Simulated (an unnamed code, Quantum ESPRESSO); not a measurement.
Entries from a set of simulations; values are calculated unless marked as measured.

## Evanescent states of C, diamond type, lattice constant set to 3.57 Å

The structure is cubic, space group Fd-3m (No. 227). Conventional cell: a = 3.570 Å, b = 3.570 Å, c = 3.570 Å, α = 90.00°, β = 90.00°, γ = 90.00°. Nearest to C lie 4 C at 1.55 Å.

```xyz
4
Lattice="2.5244 0.0000 0.0000 0.0000 2.5244 0.0000 0.0000 0.0000 3.5700" Properties=species:S:1:pos:R:3 pbc="T T T"
C     0.0000    0.0000    0.0000
C     1.2622    0.0000    0.8925
C     1.2622    1.2622    1.7850
C     0.0000    1.2622    2.6775
```

```yaml
method: plane-wave DFT, PBE, GBRV ultrasoft pseudopotentials (and 2 further levels or steps)
program: Quantum ESPRESSO 7.5 and the unnamed code
settings_of_one_run: cutoff 40 Ry, fixed occupations, nbnd 12, SCF threshold 1.00e-9 Ry, gbrv-pbe-1.5 potentials, 10×10×8 k-mesh
notes: A semilocal gap is too small, often by a third to a half and by more in narrow-gap crystals, so real barriers decay faster.
gap_on_the_scf_mesh: 4.14 eV
smallest_kappa_at_mid_gap_among_the_four_k_points_at_the_zone_centre: 0.304 Å⁻¹
peak_of_the_smallest_kappa_in_the_stop_band_at_the_zone_centre: 0.311 Å⁻¹
energy_of_the_peak_at_the_zone_centre_over_the_highest_filled_level: 2.56 eV
peak_at_the_zone_centre_by_dft: 0.311 Å⁻¹
```

With a gap of 4.14 eV on the mesh, the smallest κ at mid-gap among the four k points, at the zone centre is 0.304 Å⁻¹ (PBE, GBRV ultrasoft). For a barrier with the Fermi level at mid-gap the slowest state found, at the zone centre, loses a factor of ten in probability every 3.8 Å or so.

Measured cost of this study's runs, whether or not they are used above (PBE, C, 4 atoms), on shared hosts:

| program | run | k-mesh | cutoff | hardware | wall time |
| --- | --- | --- | --- | --- | --- |
| unnamed code | SCF and transmission | 10×10×8 | 420 eV | 2 threads of Arm Neoverse N1 | 9.4 s |

Each time is that of one step. Some steps read the files of earlier runs, which need not all be listed here.

[Logs are printed without paths, hosts, clocks, repeated set-up lines and the standing remarks that a program may print on its own settings, such as how far it seeks lower states.]

[Hosts, paths, dates, database ids (printed as entryN), source tags and the programs' standing remarks are cut or masked in the printed files.]

[Maps of the electrostatic potential energy from the unnamed code leave out the sawtooth potential of an applied field or a dipole correction, so their vacuum need not be flat; planar profiles and work functions include it.]
